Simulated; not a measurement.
# Stack of 1T-IrSTe under TaSi2As4, shifted by two thirds of the diagonal in a perpendicular field, part 2 of 3

Wanted: the out-of-plane response of the stack of 1T-IrSTe under TaSi2As4, shifted by two thirds of the diagonal. A positive field points along +c.

Plane-wave DFT, PBE-D3(BJ), built-in PAW.

So far. Step 2 (Relaxation): The lattice constant a goes from 3.606 to 3.633 Å.

## 3. Single point, field 0, start network

A sawtooth potential applies the field, turning back in the middle of the vacuum. With the dipole correction the typed value is the field outside the slab. The induced dipole is small, so the SCF threshold is tight.

The cell differs from the one that the last finished run ended in (c 61.370 → 33.177 Å).

input.yaml reads:

```yaml
crystal:
  lattice:
    - [3.6326164388, 0.0, 0.0]
    - [-1.8163082194, 3.1459381182, 0.0]
    - [0.0, 0.0, 33.1772930763]
  atoms:
    - { symbol: Te, position: [0.6666666667, 0.3333333333, 0.2712698706] }
    - { symbol: Ir, position: [0.0, 0.0, 0.3219930873] }
    - { symbol: S, position: [0.3333333333, 0.6666666667, 0.3545895751] }
    - { symbol: As, position: [0.6666666667, 0.3333333333, 0.4287408869] }
    - { symbol: Si, position: [0.0, 0.0, 0.4615760987] }
    - { symbol: As, position: [0.0, 0.0, 0.5322936161] }
    - { symbol: Ta, position: [0.6666666667, 0.3333333333, 0.5786290375] }
    - { symbol: As, position: [0.0, 0.0, 0.6249317956] }
    - { symbol: Si, position: [0.0, 0.0, 0.6955911641] }
    - { symbol: As, position: [0.6666666667, 0.3333333333, 0.7287301294] }
kpoints:
  mp_grid: { grid: [18, 18, 1] }
  band_path:
    path: [[0, 0, 0], [0.5, 0, 0], [0.33333333, 0.33333333, 0], [0, 0, 0]]
    npoints: 16
hamiltonian:
  xc: pbe
  dispersion: d3bj
scf:
  occupations: { method: fermi_dirac, width: 0.05 }
  convergence: { dr2_threshold: 1.0e-10 }
efield:
  axis: 3
  dipole_correction: true
  ramp_position: 0.97
  ramp_width: 0.06
  amplitude: 0
output:
  dos: { projected: true, e_range: [-6, 5] }
  bader: true
  write_potential: true
  write_density: true
  volumetric_format: npy
  elf: true
```

Launch:

```sh
$ dft run input.yaml --threads 4 --pin off --max-ram 12288MiB --backend cpu --events-out ev --progress --plain --runs-dir out
```

Numbers of over 12 decimals in the logs are rounded to 6 here.

Output:

```text
[...]
Crystal: 10 atoms, lattice volume = 379.150 Å³
Basis set: ecut = 420 eV, 7299 PW (Γ)
Bands: 72, of which v1, the nominal top of the filled ones, is band 60 counted from 1 (59 counted from 0)
Symmetry: 6 space group operations
[...]
k-points: 37 of 324 (time reversal used)
[...]
SCF iter   1: F=—  HF=-50451.193000 eV  |F-HF|=—  |Δ(HF+E_count)|=         —  Δρ=9.14e-3  dr2=1.67e1  ethr=1.77e-3  p=0.004 e·Å  D=2.00e-3 V/Å  ΔV_dip=-0.07 eV  dr2_dipole=7.96e0  V_vac-E_F(+/−)=4.55/4.62 eV  ⟨swp⟩=7.4  Hψ=10711  notcnv=0  defer=53
efield: sawtooth ramp at fractional position 0.9700 (set: `efield.ramp_position`, or a place that a band, a saddle search or an elastic batch's reference lends), width 0.0600; the density the first Hamiltonian is built on has a dipole p = 0.004 e·Å; the dipole correction subtracts the counter field D = 2.00e-3 V/Å, which shifts the + side's vacuum level by -0.07 eV against the − side's; the planar-averaged density in the ramp window peaks in size at 1.2e-5 e/Å³
[...]
SCF iter   2: F=—  HF=-50451.009499 eV  |F-HF|=—  |Δ(HF+E_count)|=   1.84e-1  Δρ=3.27e-3  dr2=1.68e0  ethr=1.77e-3  p=-0.027 e·Å  D=-1.30e-2 V/Å  ΔV_dip=0.43 eV  dr2_dipole=7.08e-1  V_vac-E_F(+/−)=4.92/4.49 eV  ⟨swp⟩=2.1  Hψ=3215  notcnv=0  defer=124
[...]
SCF iter  12: F=-50450.988223 eV  HF=-50450.988223 eV  |F-HF|=1.09e-10  |Δ(HF+E_count)|=  1.96e-10  Δρ=6.41e-8  dr2=2.97e-11  ethr=1.00e-12  p=-0.023 e·Å  D=-1.11e-2 V/Å  ΔV_dip=0.37 eV  dr2_dipole=7.83e-12  V_vac-E_F(+/−)=4.90/4.53 eV  ⟨swp⟩=13.3  Hψ=9273  notcnv=0
SCF 1 converged in 12 iterations: F = -50450.988223 eV  dr2 = 2.97e-11
[...]
NSCF: frozen V_eff on 49 k-points
efield: sawtooth ramp at fractional position 0.9700 (kept from the solve that this one continues, or follows in the run), width 0.0600; the density the first Hamiltonian is built on has a dipole p = -0.023 e·Å; the dipole correction subtracts the counter field D = -1.11e-2 V/Å, which shifts the + side's vacuum level by +0.37 eV against the − side's; the planar-averaged density in the ramp window peaks in size at 5.2e-7 e/Å³
[...]
SCF converged after 12 iterations
Free energy (F): -50450.988223 eV
[...]
Internal energy: -50450.947335 eV  (E = F + TS)
E sigma→0 (E₀):  -50450.967779 eV
Entropy (-TS):   -0.040887 eV (-4.089 meV/atom)
Fermi energy:    3.765539 eV
Dipole field:    D = -0.011143 V/Å  (p = -0.023349 e·Å, saw-weighted, corrected)
Work function:   Φ+ = 4.9025 eV   Φ− = 4.5328 eV
Levels:          The Fermi level and band energies are counted from a zero that moves with the ramp; work functions are not
[...]
--- Band table (eV; the first three rows and the last of 37) ---
  k-point 0: bands = [... 56 lower, 3.4899, 3.7007, 3.8314, 3.8314, 4.5277, 6.1132, 6.2127, 6.6309, ... 8 higher]
  k-point 1: bands = [... 56 lower, 3.4249, 3.4318, 3.8531, 3.9500, 4.6103, 6.3513, 6.4139, 6.6125, ... 8 higher]
  k-point 2: bands = [... 56 lower, 3.2215, 3.2505, 3.8909, 4.0106, 4.6126, 6.0696, 6.2094, 6.4184, ... 8 higher]
  k-point 36: bands = [... 56 lower, 2.0819, 2.6487, 2.9246, 3.3285, 4.4487, 4.5973, 5.3393, 5.4555, ... 8 higher]
--- Bader charges: 10 sites ---
  site symbol  charge [e]  shift [e]
     0     Te      0.1261     0.0003
     1     Ir      0.1187     0.0066
     2      S     -0.3166     0.0063
     3     As     -0.6507     0.0059
     4     Si      1.0104     0.0084
     5     As     -0.9519     0.0045
     6     Ta      1.3287     0.0040
     7     As     -0.9590     0.0048
     8     Si      1.0203     0.0080
     9     As     -0.7258     0.0053
  estimated error of the sums over rays = 8.2e-4 e
```

Wall time 74 s (4 threads of Arm Neoverse V2, shared host); peak memory 1.7 GiB.

The column dr2 measures how far the density is from self-consistency, as an energy; F and HF (Harris–Foulkes) agree once it is small.

Numbers from this step:

```
energy at zero smearing        : -50450.9678 eV
work function, upper face      : 4.903 eV
work function, lower face      : 4.533 eV
dipole along the normal        : -0.02335 e·Å
step between the vacuum levels : 0.3697 eV
```

Running mean over a fixed 2.5 Å (it still follows the layers) of the planar mean; the ramp of the sawtooth is left out. The electron's electrostatic potential energy less the Fermi level by z:

```tsv
z (Å)	electron's electrostatic potential energy less the Fermi level (eV)
3.5	4.53
4.0	4.53
4.5	4.53
5.0	4.53
5.5	4.51
6.0	4.46
6.5	4.24
7.0	3.38
7.5	1.95
8.0	0.958
8.5	-0.684
9.0	-2.77
9.5	-5.18
10.0	-7.15
10.5	-8.86
11.0	-9.08
11.5	-7.60
12.0	-4.71
12.5	-2.28
13.0	-0.908
13.5	-0.925
14.0	-2.94
14.5	-5.07
15.0	-5.32
15.5	-4.54
16.0	-3.67
16.5	-1.97
17.0	-0.951
17.5	-1.98
18.0	-4.68
18.5	-6.72
19.0	-7.68
19.5	-7.53
20.0	-6.43
20.5	-4.08
21.0	-1.61
21.5	-1.04
22.0	-2.37
22.5	-3.94
23.0	-4.73
23.5	-5.45
24.0	-4.73
24.5	-2.21
25.0	0.528
25.5	2.32
26.0	3.72
26.5	4.60
27.0	4.83
27.5	4.88
28.0	4.90
28.5	4.90
29.0	4.90
29.5	4.90
```

The density of states has structure finer than the step of the table below, so its rows give means over 0.25 eV, whole bins alone (the curve runs from -6 to 1.99 eV). Peaks (eV: height): -4.920: 12.0, -4.320: 12.3, -2.030: 13.0, -1.670: 24.3, -1.530: 13.8, -1.090: 12.1, 1.580: 12.3.

Table of density of states by energy, zero at the Fermi level; means over each step:

energy (eV), density of states (states/eV a cell) and a bar:
```
    -5.75        3.2 ########
    -5.50        3.0 #######
    -5.25        6.3 ##################
    -5.00        7.9 #######################
    -4.75        5.1 ##############
    -4.50        5.9 ################
    -4.25        5.8 ################
    -4.00        5.5 ###############
    -3.75        4.6 ############
    -3.50        4.1 ###########
    -3.25        6.3 ##################
    -3.00        7.6 ######################
    -2.75        7.5 ######################
    -2.50        7.5 #####################
    -2.25        8.8 ##########################
    -2.00        7.8 #######################
    -1.75        9.1 ###########################
    -1.50        8.2 ########################
    -1.25       10.1 ##############################
    -1.00        8.4 ########################
    -0.75        3.7 #########
    -0.50        3.5 #########
    -0.25        5.5 ###############
     0.00        5.4 ###############
     0.25        2.9 #######
     0.50        1.3 ##
     0.75        1.2 #
     1.00        0.8 
     1.25        0.9 #
     1.50        5.4 ###############
     1.75        4.7 #############
```

Projected DOS per atom over height of the atomic layer and energy from the Fermi level. Layers: Te Ir S As Si As Ta As Si As from below.

Ten even steps from '_' (0.00 states/eV) to '@' (2.46 states/eV), each cell a mean:
```
..::......__::__::..
::--::__..__..__....
__..________________
____________________
....________--______
--::::______##______
::++::____..--..____
..::..____::--..____
::##::==..++++++__--
::@@::::..--====__--
..++__::..::----..==
==##..++::::::--::++
--++..--::::::::::--
==##::::::::::::::::
::==..::::..::....::
..::......::::......
::::......--::::....
::--::....::::--::::
::::......::..::::..
--@@@@......________
::====______________
..--==______________
```
Columns: height of the atomic layer (Å) from 9 to 24.2 (not evenly spaced); rows upwards: energy from the Fermi level (eV) from -5.96 to 1.96.

The electronic bands at the labelled points (eV, zero at the Fermi level):

```tsv
point	band 57	band 58	band 59	band 60	band 61	band 62	band 63	band 64
Γ	-0.28	-0.06	0.07	0.07	0.76	2.35	2.45	2.87
halfway	-1.05	-1.04	-0.14	-0.10	-0.02	1.52	1.85	2.29
M	-1.41	-1.36	-1.16	-0.63	-0.31	1.47	1.64	2.03
halfway	-1.52	-1.40	-1.09	-0.37	0.17	1.26	1.78	2.37
K	-1.68	-1.12	-0.84	-0.44	0.68	0.83	1.57	1.69
halfway	-1.18	-1.10	-0.67	-0.07	0.34	1.52	1.98	2.36
Γ	-0.28	-0.06	0.07	0.07	0.76	2.35	2.45	2.87
```

Valence density in the ca plane at fractional y = 1.000, with atoms of Ir and Si and As within 0.2 Å of it. It is the smooth field of the valence electrons, not physical close to the nuclei.

Ten steps, logarithmic in the rise over the least value, from '0' (0 e/Å³) to '9' (27 e/Å³), each cell a mean:
```
00000000000012577641000001111112248862111379
00000000000112355421000001121111124432111234
00000000001111122211100011111110011111111111
00000000011211111111100011111000000111111111
00000000011221111111100011111000000011111110
00000000011111111111100011111100001111111111
00000000001111233321000001111111112221111222
00000000000012466531000001111111236642111256
00000000000013677741000001110022259973111479
```
Columns run along c (16.0 Å, from fractional 0.15 to 0.63 of the cell), rows up along a (3.6 Å). Atoms in or near the plane, at fractional coordinates: Ir at (0.32, 0.00), Si at (0.46, 0.00), As at (0.53, 0.00), As at (0.62, 0.00).

Electrostatic potential energy in the ca plane at fractional y = 1.000, with atoms of Ir and Si and As within 0.2 Å of it. With pseudopotentials it is smooth inside the atoms' cores, unlike the true potential.

Ten even steps from '0' (-55 eV) to '9' (8 eV), each cell a mean:
```
00169999999720048779986898689977840026899999
22589999999864578876768999867678875468999999
88899999999888899998888888888899998888999999
99999999998899999999998878899999999998899999
99988999988899999999998777899999999988889999
99999999998889999999998888899999999988899999
66789999999887789987778888877789987788999999
00379999999742258867877898778768852247999999
00058999998610037779996898689977730016899999
```
Columns run along c (16.0 Å, from fractional 0.31 to 0.80 of the cell; values clipped at the 3rd and 97th percentile), rows up along a (3.6 Å). Atoms in or near the plane, at fractional coordinates: Ir at (0.32, 0.00), Si at (0.46, 0.00), As at (0.53, 0.00), As at (0.62, 0.00), Si at (0.70, 0.00).

ELF in the ca plane at fractional y = 1.000, with atoms of Ir and Si and As within 0.2 Å of it. It is the smooth field of the valence electrons, not physical close to the nuclei.

Ten even steps from '0' (0.00) to '9' (0.85), each cell a mean:
```
00000112367676421000255335997423653356324799
00012344335653321001468866777667763367766777
01346666543334542114578876435678742247876534
12578765542246764125666653111344311113443111
13678755542246764136666542000233211112321000
02467765542235653125667764223566521125664322
00134555433443431013578986656778752257876656
00001123346764321001367646887645763367546798
00000012467477431000243345997322553355224799
```
Columns run along c (16.0 Å, from fractional 0.20 to 0.69 of the cell), rows up along a (3.6 Å). Atoms in or near the plane, at fractional coordinates: Ir at (0.32, 0.00), Si at (0.46, 0.00), As at (0.53, 0.00), As at (0.62, 0.00).

The work function of the upper face is 4.90 eV.

## 4. Single point, field 0.03 V/Å

Changes to input.yaml since step 3:

```diff
@@ -32,6 +32,4 @@
   ramp_width: 0.06
-  amplitude: 0
+  amplitude: 0.03
 output:
-  dos: { projected: true, e_range: [-6, 5] }
-  bader: true
   write_potential: true
@@ -39,2 +37 @@
   volumetric_format: npy
-  elf: true
```

Output:

```text
[...]
Crystal: 10 atoms, lattice volume = 379.150 Å³
Basis set: ecut = 420 eV, 7299 PW (Γ)
Bands: 72, of which v1, the nominal top of the filled ones, is band 60 counted from 1 (59 counted from 0)
Symmetry: 6 space group operations
[...]
k-points: 37 of 324 (time reversal used)
[...]
k-point 0: bands = [... 56 lower, 3.4880, 3.6997, 3.8278, 3.8278, 4.5250, 6.1159, 6.2111, 6.6282, ... 8 higher]
  k-point 1: bands = [... 56 lower, 3.4230, 3.4291, 3.8495, 3.9483, 4.6073, 6.3534, 6.4126, 6.6092, ... 8 higher]
  k-point 2: bands = [... 56 lower, 3.2195, 3.2484, 3.8873, 4.0091, 4.6093, 6.0658, 6.2124, 6.4154, ... 8 higher]
  k-point 36: bands = [... 56 lower, 2.0785, 2.6451, 2.9239, 3.3247, 4.4451, 4.5941, 5.3386, 5.4526, ... 8 higher]
[key lines of the parts left out:]
SCF converged after 14 iterations
Free energy (F): -50450.988023 eV
Fermi energy:    3.762608 eV
Dipole field:    D = 0.004776 V/Å  (p = 0.010008 e·Å, saw-weighted, corrected)
```

Run time: 55 s. Hardware: 4 threads; peak memory 1.6 GiB; 3.6 min of CPU time.

The dipole is 0.0100 e·Å, 0.0334 e·Å from its value without field.

## 5. Atoms held, field -0.03 V/Å

Changes to input.yaml since step 4:

```diff
@@ -32,3 +32,3 @@
   ramp_width: 0.06
-  amplitude: 0.03
+  amplitude: -0.03
 output:
```

Output:

```text
[...]
Crystal: 10 atoms, lattice volume = 379.150 Å³
Basis set: ecut = 420 eV, 7299 PW (Γ)
Bands: 72, of which v1, the nominal top of the filled ones, is band 60 counted from 1 (59 counted from 0)
Symmetry: 6 space group operations
[...]
k-points: 37 of 324 (time reversal used)
[...]
k-point 0: bands = [... 56 lower, 3.4918, 3.7017, 3.8349, 3.8349, 4.5303, 6.1102, 6.2144, 6.6335, ... 8 higher]
  k-point 1: bands = [... 56 lower, 3.4268, 3.4345, 3.8567, 3.9516, 4.6133, 6.3488, 6.4154, 6.6157, ... 8 higher]
  k-point 2: bands = [... 56 lower, 3.2235, 3.2524, 3.8945, 4.0121, 4.6158, 6.0734, 6.2064, 6.4213, ... 8 higher]
  k-point 36: bands = [... 56 lower, 2.0852, 2.6522, 2.9253, 3.3322, 4.4522, 4.6005, 5.3399, 5.4583, ... 8 higher]
[key lines of the parts left out:]
SCF converged after 14 iterations
Free energy (F): -50450.989423 eV
Fermi energy:    3.768402 eV
Dipole field:    D = -0.027055 V/Å  (p = -0.056690 e·Å, saw-weighted, corrected)
```

Elapsed: 54 s, on 4 threads; peak memory 1.6 GiB.

The dipole is -0.0567 e·Å, -0.0333 e·Å from its value without field.

## 6. Single point, field 0.15 V/Å

Changes to input.yaml since step 5:

```diff
@@ -30,5 +30,5 @@
   dipole_correction: true
-  ramp_position: 0.97
-  ramp_width: 0.06
-  amplitude: -0.03
+  ramp_position: 0.9665
+  ramp_width: 0.0612
+  amplitude: 0.15
 output:
```

Output:

```text
[...]
Crystal: 10 atoms, lattice volume = 379.150 Å³
Basis set: ecut = 420 eV, 7299 PW (Γ)
Bands: 72, of which v1, the nominal top of the filled ones, is band 60 counted from 1 (59 counted from 0)
Symmetry: 6 space group operations
[...]
k-points: 37 of 324 (time reversal used)
[...]
k-point 0: bands = [... 56 lower, 3.4878, 3.7026, 3.8205, 3.8205, 4.5213, 6.1321, 6.2133, 6.6243, ... 8 higher]
  k-point 1: bands = [... 56 lower, 3.4226, 3.4253, 3.8422, 3.9488, 4.6024, 6.3650, 6.4178, 6.6028, ... 8 higher]
  k-point 2: bands = [... 56 lower, 3.2185, 3.2477, 3.8800, 4.0100, 4.6032, 6.0572, 6.2308, 6.4107, ... 8 higher]
  k-point 36: bands = [... 56 lower, 2.0848, 2.6380, 2.9284, 3.3168, 4.4378, 4.5885, 5.3430, 5.4482, ... 8 higher]
[key lines of the parts left out:]
SCF converged after 14 iterations
Free energy (F): -50450.997228 eV
Fermi energy:    3.758054 eV
Dipole field:    D = 0.068453 V/Å  (p = 0.143431 e·Å, saw-weighted, corrected)
```

It took 53 s on 4 threads; peak memory 1.6 GiB; 3.5 min of CPU time.

The dipole is 0.143 e·Å, 0.167 e·Å from its value without field.

## 7. Atoms held, field 0.25 V/Å

Changes to input.yaml since step 6:

```diff
@@ -32,3 +32,3 @@
   ramp_width: 0.0612
-  amplitude: 0.15
+  amplitude: 0.25
 output:
```

Output:

```text
[...]
Crystal: 10 atoms, lattice volume = 379.150 Å³
Basis set: ecut = 420 eV, 7299 PW (Γ)
Bands: 72, of which v1, the nominal top of the filled ones, is band 60 counted from 1 (59 counted from 0)
Symmetry: 6 space group operations
[...]
k-points: 37 of 324 (time reversal used)
[...]
k-point 0: bands = [... 56 lower, 3.4850, 3.7021, 3.8116, 3.8116, 4.5153, 6.1395, 6.2151, 6.6179, ... 8 higher]
  k-point 1: bands = [... 56 lower, 3.4195, 3.4196, 3.8333, 3.9463, 4.5955, 6.3664, 6.4240, 6.5938, ... 8 higher]
  k-point 2: bands = [... 56 lower, 3.2148, 3.2444, 3.8711, 4.0079, 4.5953, 6.0468, 6.2429, 6.4036, ... 8 higher]
  k-point 36: bands = [... 56 lower, 2.0898, 2.6290, 2.9299, 3.3072, 4.4288, 4.5811, 5.3436, 5.4417, ... 8 higher]
[key lines of the parts left out:]
SCF converged after 14 iterations
Free energy (F): -50451.017132 eV
Fermi energy:    3.751398 eV
Dipole field:    D = 0.121539 V/Å  (p = 0.254662 e·Å, saw-weighted, corrected)
```

Run time: 54 s. Hardware: 4 threads; peak memory 1.6 GiB.

The dipole is 0.255 e·Å, 0.278 e·Å from its value without field.

## 8. Atoms held, field -0.25 V/Å

Changes to input.yaml since step 7:

```diff
@@ -32,4 +32,6 @@
   ramp_width: 0.0612
-  amplitude: 0.25
+  amplitude: -0.25
 output:
+  dos: { projected: true, e_range: [-6, 5] }
+  bader: true
   write_potential: true
@@ -37 +39,2 @@
   volumetric_format: npy
+  elf: true
```

Output:

```text
[...]
Crystal: 10 atoms, lattice volume = 379.150 Å³
Basis set: ecut = 420 eV, 7299 PW (Γ)
Bands: 72, of which v1, the nominal top of the filled ones, is band 60 counted from 1 (59 counted from 0)
Symmetry: 6 space group operations
[...]
k-points: 37 of 324 (time reversal used)
[...]
--- Bader charges: 10 sites ---
  site symbol  charge [e]  shift [e]
     0     Te      0.1440     0.0003
     1     Ir      0.1166     0.0066
     2      S     -0.3168     0.0063
     3     As     -0.6503     0.0058
     4     Si      1.0101     0.0084
     5     As     -0.9519     0.0045
     6     Ta      1.3273     0.0040
     7     As     -0.9556     0.0046
     8     Si      1.0229     0.0079
     9     As     -0.7463     0.0053
  estimated error of the sums over rays = 8.0e-4 e
[key lines of the parts left out:]
SCF converged after 14 iterations
Free energy (F): -50451.028795 eV
Fermi energy:    3.777102 eV
Dipole field:    D = -0.143766 V/Å  (p = -0.301235 e·Å, saw-weighted, corrected)
```

Elapsed: 79 s, on 4 threads; peak memory 1.7 GiB; 5.2 min of CPU time.

The dipole is -0.301 e·Å, -0.278 e·Å from its value without field.

[end of part 2 of 3]

[Logs are printed without paths, hosts, clocks, repeated set-up lines and the standing remarks that a program may print on its own settings, such as how far it seeks lower states.]

[Hosts, paths, dates, database ids (printed as entryN), source tags and the programs' standing remarks are cut or masked in the printed files.]

[Maps of the electrostatic potential energy from the program leave out the sawtooth potential of an applied field or a dipole correction, so their vacuum need not be flat; planar profiles and work functions include it.]

[The density of states shown here was stored with 400 of the rows of the run's finer table, so its peaks can read low, often by over a quarter, or be missed, and its means over a window can be off by a tenth or more.]
